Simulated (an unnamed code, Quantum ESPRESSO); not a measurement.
# Screening and band shifts of 1T-BiSCl, 1 layer, part 2 of 6

How does 1T-BiSCl, 1 layer respond to a gate-like field without added charge?

Quantum ESPRESSO 7.5; plane-wave DFT, vdW-DF-cx, GBRV ultrasoft pseudopotentials made under PBE; geometry and cross-check by the unnamed code with PAW datasets.

So far: Set-up; Relaxation with the unnamed code.

### Step 3. Self-consistent run: no field

The zero-field run is the reference. tefield and dipfield are on already, so that all runs share k-points and boundary.

Level of this step: plane-wave DFT, vdW-DF-cx, GBRV ultrasoft pseudopotentials made under PBE (Quantum ESPRESSO 7.5). input_dft overrides the functional of the files.

The input, f0.in:

```
&control
  prefix = 'f0'
  outdir = './out'
  pseudo_dir = './pseudo'
  calculation = 'scf'
  tprnfor = .true.
  tefield = .true.
  dipfield = .true.
/
&system
  ibrav = 0
  nat = 3
  ntyp = 3
  ecutwfc = 40
  ecutrho = 200
  input_dft = 'vdw-df-cx'
  occupations = 'smearing'
  smearing = 'fd'
  degauss = 0.004
  edir = 3
  emaxpos = 0.97
  eopreg = 0.04
  eamp = 0.0
/
&electrons
  conv_thr = 1e-09
  mixing_beta = 0.4
  electron_maxstep = 120
  mixing_mode = 'plain'
/
ATOMIC_SPECIES
  Cl  35.4500  cl_pbe_v1.4.uspp.F.UPF
  Bi  208.9804  bi_pbe_v1.uspp.F.UPF
  S   32.0600  s_pbe_v1.4.uspp.F.UPF
CELL_PARAMETERS angstrom
  4.07472293590053 0.00000000000000 0.00000000000000
  -2.03736146795027 3.52881357587297 -0.00000000000000
  0.00000000000000 -0.00000000000000 19.80923411790000
ATOMIC_POSITIONS crystal
  Cl  0.666666666667 0.333333333333 0.417635879536
  Bi  0.000000000000 0.000000000000 0.506333772830
  S   0.333333333333 0.666666666667 0.577946939634
K_POINTS automatic
  12 12 1 0 0 0
```

On the command line:

```bash
$ OMP_NUM_THREADS=1 mpirun -n 4 pw.x -nk 4 -in f0.in > f0.out
```

The program printed:

```text
Program PWSCF v.7.5 starts
[citation notice left out]

     Parallel version (MPI & OpenMP), running on       4 processor cores
     Number of MPI processes:                 4
     Threads/MPI process:                     1

     MPI processes distributed on     1 nodes
[...]
Current dimensions of program PWSCF are:
     Max number of different atomic species (ntypx) = 10
     Max number of k-points (npk) =  40000
     Max angular momentum in pseudopotentials (lmaxx) =  4
     Presently no symmetry can be used with electric field

     IMPORTANT: XC functional enforced from input :
     Exchange-correlation= VDW-DF-CX
                           (   1   4  27   0   1   0   0)
     Any further DFT definition will be discarded
     Please, verify this is what you really want

     K-points division:     npool     =       4
     Subspace diagonalization in iterative solution of the eigenvalue problem:
     a serial algorithm will be used

     G-vector sticks info
     --------------------
     sticks:   dense  smooth     PW     G-vecs:    dense   smooth      PW
     Sum         823     649    211                91843    65779   11827

     Using Slab Decomposition

     bravais-lattice index     =            0
     lattice parameter (alat)  =       7.7001  a.u.
     unit-cell volume          =    1922.1669 (a.u.)^3
     number of atoms/cell      =            3
     number of atomic types    =            3
     number of electrons       =        28.00
     number of Kohn-Sham states=           18
     kinetic-energy cutoff     =      40.0000  Ry
     charge density cutoff     =     200.0000  Ry
     scf convergence threshold =      1.0E-09
     mixing beta               =       0.4000
     number of iterations used =            8  plain     mixing
     Exchange-correlation= VDW-DF-CX
                           (   1   4  27   0   1   0   0)

     celldm(1)=   7.700110  celldm(2)=   0.000000  celldm(3)=   0.000000
     celldm(4)=   0.000000  celldm(5)=   0.000000  celldm(6)=   0.000000

     crystal axes: (cart. coord. in units of alat)
               a(1) = (   1.000000   0.000000   0.000000 )
               a(2) = (  -0.500000   0.866025  -0.000000 )
               a(3) = (   0.000000  -0.000000   4.861492 )

     reciprocal axes: (cart. coord. in units 2 pi/alat)
               b(1) = (  1.000000  0.577350  0.000000 )
               b(2) = ( -0.000000  1.154701  0.000000 )
               b(3) = ( -0.000000  0.000000  0.205698 )

     PseudoPot. # 1 for Cl read from file:
     ./pseudo/cl_pbe_v1.4.uspp.F.UPF
     Pseudo is Ultrasoft + core correction, Zval =  7.0
     Generated by new atomic code, or converted to UPF format
     Using radial grid of  909 points,  6 beta functions with:
                l(1) =   0
                l(2) =   0
                l(3) =   1
                l(4) =   1
                l(5) =   2
                l(6) =   2
     Q(r) pseudized with  8 coefficients,  rinner =    1.300   1.300   1.300
                                                       1.300   1.300

     PseudoPot. # 2 for Bi read from file:
     ./pseudo/bi_pbe_v1.uspp.F.UPF
     Pseudo is Ultrasoft + core correction, Zval = 15.0
     Generated by new atomic code, or converted to UPF format
     Using radial grid of  899 points,  6 beta functions with:
                l(1) =   0
                l(2) =   0
                l(3) =   1
                l(4) =   1
                l(5) =   2
                l(6) =   2
     Q(r) pseudized with  6 coefficients,  rinner =    1.000   1.000   1.000
                                                       1.000   1.000

     PseudoPot. # 3 for S  read from file:
     ./pseudo/s_pbe_v1.4.uspp.F.UPF
     Pseudo is Ultrasoft + core correction, Zval =  6.0
     Generated by new atomic code, or converted to UPF format
     Using radial grid of  907 points,  6 beta functions with:
                l(1) =   0
                l(2) =   0
                l(3) =   1
                l(4) =   1
                l(5) =   2
                l(6) =   2
     Q(r) pseudized with  8 coefficients,  rinner =    1.300   1.300   1.300
                                                       1.300   1.300

     atomic species   valence    mass     pseudopotential
     Cl                7.00    35.45000     Cl( 1.00)
     Bi               15.00   208.98040     Bi( 1.00)
     S                 6.00    32.06000     S ( 1.00)

     No symmetry found

   Cartesian axes

     site n.     atom                  positions (alat units)
         1        Cl     tau(   1) = (   0.5000000   0.2886751   2.0303336  )
         2        Bi     tau(   2) = (   0.0000000   0.0000000   2.4615377  )
         3        S      tau(   3) = (  -0.0000000   0.5773503   2.8096846  )

     number of k points=    74  Fermi-Dirac smearing, width (Ry)=  0.0040
                       cart. coord. in units 2pi/alat
        k(    1) = (   0.0000000   0.0000000   0.0000000), wk =   0.0138889
        k(    2) = (   0.0000000   0.0962250   0.0000000), wk =   0.0277778
        k(    3) = (   0.0000000   0.1924501   0.0000000), wk =   0.0277778
        k(    4) = (   0.0000000   0.2886751   0.0000000), wk =   0.0277778
        k(    5) = (   0.0000000   0.3849002   0.0000000), wk =   0.0277778
        k(    6) = (   0.0000000   0.4811252   0.0000000), wk =   0.0277778
        k(    7) = (   0.0000000  -0.5773503   0.0000000), wk =   0.0138889
        k(    8) = (   0.0833333   0.0481125   0.0000000), wk =   0.0277778
        k(    9) = (   0.0833333   0.1443376   0.0000000), wk =   0.0277778
        k(   10) = (   0.0833333   0.2405626   0.0000000), wk =   0.0277778
[...]
k(   74) = (  -0.5000000  -0.8660254   0.0000000), wk =   0.0138889

     Dense  grid:    91843 G-vectors     FFT dimensions: (  36,  36, 180)

     Smooth grid:    65779 G-vectors     FFT dimensions: (  32,  32, 160)

     Check: negative core charge=   -0.000004

     Initial potential from superposition of free atoms

     starting charge      26.9999, renormalised to      28.0000

     negative rho (up, down):  6.406E-02 0.000E+00

     %%%%%%%%%%%%%%%%%%%%%%%%%%%%%%%%%%%%%%%%%%%%%%%%%%%%%%%%%%%%%%%%%%%%%%%%
     %                                                                      %
     % You are using vdW-DF, which was implemented by the Thonhauser group. %
     % Please cite the following two papers that made this development      %
[...]
Dipole field         -0.0039 Ry au,

        Potential amp.        0.2837 Ry
        Total length         35.9367 bohr

     total energy              =    -242.15040214 Ry
     estimated scf accuracy    <       0.55923595 Ry

     iteration #  2     ecut=    40.00 Ry     beta= 0.40
[...]
negative rho (up, down):  6.148E-02 0.000E+00

[...]
Dipole                0.2723 Ry au,          0.6921 Debye
[...]
total energy              =    -242.10517760 Ry
     estimated scf accuracy    <       1.36698296 Ry

     iteration #  3     ecut=    40.00 Ry     beta= 0.40
[...]
negative rho (up, down):  6.114E-02 0.000E+00

[...]
Dipole                0.0301 Ry au,          0.0764 Debye
[...]
total energy              =    -242.29233917 Ry
     estimated scf accuracy    <       0.14868681 Ry

     iteration #  4     ecut=    40.00 Ry     beta= 0.40
[...]
negative rho (up, down):  6.099E-02 0.000E+00

[...]
Dipole                0.0373 Ry au,          0.0948 Debye
[...]
total energy              =    -242.30762863 Ry
     estimated scf accuracy    <       0.00734160 Ry

     iteration #  5     ecut=    40.00 Ry     beta= 0.40
[...]
negative rho (up, down):  6.116E-02 0.000E+00

[...]
Dipole                0.0455 Ry au,          0.1156 Debye
[...]
total energy              =    -242.30898199 Ry
     estimated scf accuracy    <       0.00100436 Ry

     iteration #  6     ecut=    40.00 Ry     beta= 0.40
[...]
negative rho (up, down):  6.123E-02 0.000E+00

[...]
Dipole                0.0422 Ry au,          0.1072 Debye
[...]
total energy              =    -242.30913945 Ry
     estimated scf accuracy    <       0.00020263 Ry

     iteration #  7     ecut=    40.00 Ry     beta= 0.40
[...]
negative rho (up, down):  6.127E-02 0.000E+00

[...]
Dipole                0.0443 Ry au,          0.1125 Debye
[...]
total energy              =    -242.30914683 Ry
     estimated scf accuracy    <       0.00002714 Ry

     iteration #  8     ecut=    40.00 Ry     beta= 0.40
[...]
negative rho (up, down):  6.127E-02 0.000E+00

[...]
Dipole                0.0430 Ry au,          0.1093 Debye
[...]
total energy              =    -242.30915458 Ry
     estimated scf accuracy    <       0.00000249 Ry

     iteration #  9     ecut=    40.00 Ry     beta= 0.40
[...]
negative rho (up, down):  6.129E-02 0.000E+00

[...]
Dipole                0.0435 Ry au,          0.1106 Debye
[...]
total energy              =    -242.30915572 Ry
     estimated scf accuracy    <       0.00000067 Ry

     iteration # 10     ecut=    40.00 Ry     beta= 0.40
[...]
negative rho (up, down):  6.129E-02 0.000E+00

[...]
Dipole                0.0434 Ry au,          0.1103 Debye
[...]
total energy              =    -242.30915593 Ry
     estimated scf accuracy    <       0.00000004 Ry

     iteration # 11     ecut=    40.00 Ry     beta= 0.40
[...]
negative rho (up, down):  6.129E-02 0.000E+00

[...]
Dipole                0.0434 Ry au,          0.1102 Debye
[...]
total energy              =    -242.30915592 Ry
     estimated scf accuracy    <          3.7E-09 Ry

     iteration # 12     ecut=    40.00 Ry     beta= 0.40
[...]
negative rho (up, down):  6.129E-02 0.000E+00

[...]
Dipole                0.0434 Ry au,          0.1103 Debye
[...]
End of self-consistent calculation

          k = 0.0000 0.0000 0.0000 (  8241 PWs)   bands (ev):

   -25.7078 -25.6945 -25.6945 -25.6859 -25.6859 -17.7249 -15.8840 -11.3744
    -5.1835  -5.1666  -5.1666  -4.3605  -4.3605  -3.7338  -1.6840  -0.1930
    -0.1930   2.2973

          k = 0.0000 0.0962 0.0000 (  8231 PWs)   bands (ev):

   -25.7068 -25.6954 -25.6926 -25.6870 -25.6859 -17.6917 -15.8403 -11.4429
    -5.4848  -5.2431  -5.1342  -4.5728  -4.3844  -3.5691  -1.4251  -0.2386
    -0.0854   2.3981

          k = 0.0000 0.1925 0.0000 (  8205 PWs)   bands (ev):

   -25.7055 -25.6974 -25.6893 -25.6888 -25.6840 -17.5990 -15.7104 -11.6507
    -5.9858  -5.4401  -5.3955  -4.6775  -4.4434  -3.4657  -1.0151  -0.0798
     0.1789   2.6374

          k = 0.0000 0.2887 0.0000 (  8185 PWs)   bands (ev):

   -25.7091 -25.6981 -25.6894 -25.6881 -25.6767 -17.4679 -15.5002 -11.9910
    -6.5216  -5.6844  -5.6781  -4.6568  -4.5151  -3.5907  -0.8213   0.4533
     0.4755   2.9584

          k = 0.0000 0.3849 0.0000 (  8198 PWs)   bands (ev):

   -25.7154 -25.6993 -25.6903 -25.6844 -25.6687 -17.3316 -15.2270 -12.4195
    -6.9522  -5.9055  -5.8542  -4.6232  -4.5809  -3.8360  -0.7076   0.7031
     0.9033   3.2405

          k = 0.0000 0.4811 0.0000 (  8234 PWs)   bands (ev):

   -25.7204 -25.7006 -25.6911 -25.6809 -25.6628 -17.2287 -14.9480 -12.8265
    -7.2215  -6.0554  -5.9310  -4.6265  -4.6055  -4.0446  -0.6526   0.8294
     1.1126   3.2066

[...]
the Fermi energy is    -2.4850 ev

!    total energy              =    -242.30915595 Ry
     estimated scf accuracy    <          5.5E-11 Ry
     smearing contrib. (-TS)   =      -0.00000000 Ry
     internal energy E=F+TS    =    -242.30915595 Ry

     The total energy is F=E-TS. E is the sum of the following terms:
     one-electron contribution =    -803.32393540 Ry
     hartree contribution      =     406.58215624 Ry
     xc contribution           =     -81.88404968 Ry
     ewald contribution        =     236.31666058 Ry
     electric field correction =       0.00001231 Ry

     convergence has been achieved in  12 iterations

     negative rho (up, down):  6.129E-02 0.000E+00

     Forces acting on atoms (cartesian axes, Ry/au):

     atom    1 type  1   force =     0.00000010   -0.00000007    0.00541237
     atom    2 type  2   force =    -0.00000032    0.00000012   -0.00124841
     atom    3 type  3   force =     0.00000021   -0.00000006   -0.00416396

     Total force =     0.006942     Total SCF correction =     0.000027

[...]
=------------------------------------------------------------------------------=
   JOB DONE.
=------------------------------------------------------------------------------=
[...]
[key lines of the parts left out:]
Dipole field          0.0003 Ry au,
```

Numbers from this step:

```
free energy                          : -3296.7840 eV
Fermi energy                         : -2.485 eV
dipole along the normal              : 0.02296 e·Å
valence top, on the run's zero       : -3.460 eV
conduction bottom, on the run's zero : -1.684 eV
gap by band count                    : 1.776 eV
```

The run needed 12 iterations to bring the estimated error under 1e-09 Ry; the largest force on any atom, held or free, is 0.14 eV/Å.

### Step 4. Electrostatic potential

The vacuum level is read from the electrostatic potential (plot_num = 11), averaged over planes.

The input, f0.pot.in:

```
&inputpp
  prefix = 'f0'
  outdir = './out'
  filplot = 'f0.pot.dat'
  plot_num = 11
/
```

On the command line:

```bash
$ OMP_NUM_THREADS=1 mpirun -n 4 pp.x -in f0.pot.in > f0.pot.out
```

This step gave:

- slope of the potential above: 1.99e-5 eV/Å
- upper vacuum line continued to the top atoms, over the valence top: 6.846 eV
- slope of the potential below: -1.17e-5 eV/Å
- lower vacuum line continued to the bottom atoms, over the valence top: 7.135 eV
- vacuum level at the upper face over the valence top of the mesh: 6.846 eV
- vacuum level at the lower face over the valence top of the mesh: 7.135 eV

The vacuum is flat to 0.1 meV/Å, so its level is well defined. Inside the slab the curve depends on the local part of the pseudopotentials; only the vacuum level has a meaning of its own.

[end of part 2 of 6]

[Logs are printed without paths, hosts, clocks, repeated set-up lines and the standing remarks that a program may print on its own settings, such as how far it seeks lower states.]

[Hosts, paths, dates, database ids (printed as entryN), source tags and the programs' standing remarks are cut or masked in the printed files.]

[Maps of the electrostatic potential energy from the unnamed code leave out the sawtooth potential of an applied field or a dipole correction, so their vacuum need not be flat; planar profiles and work functions include it.]
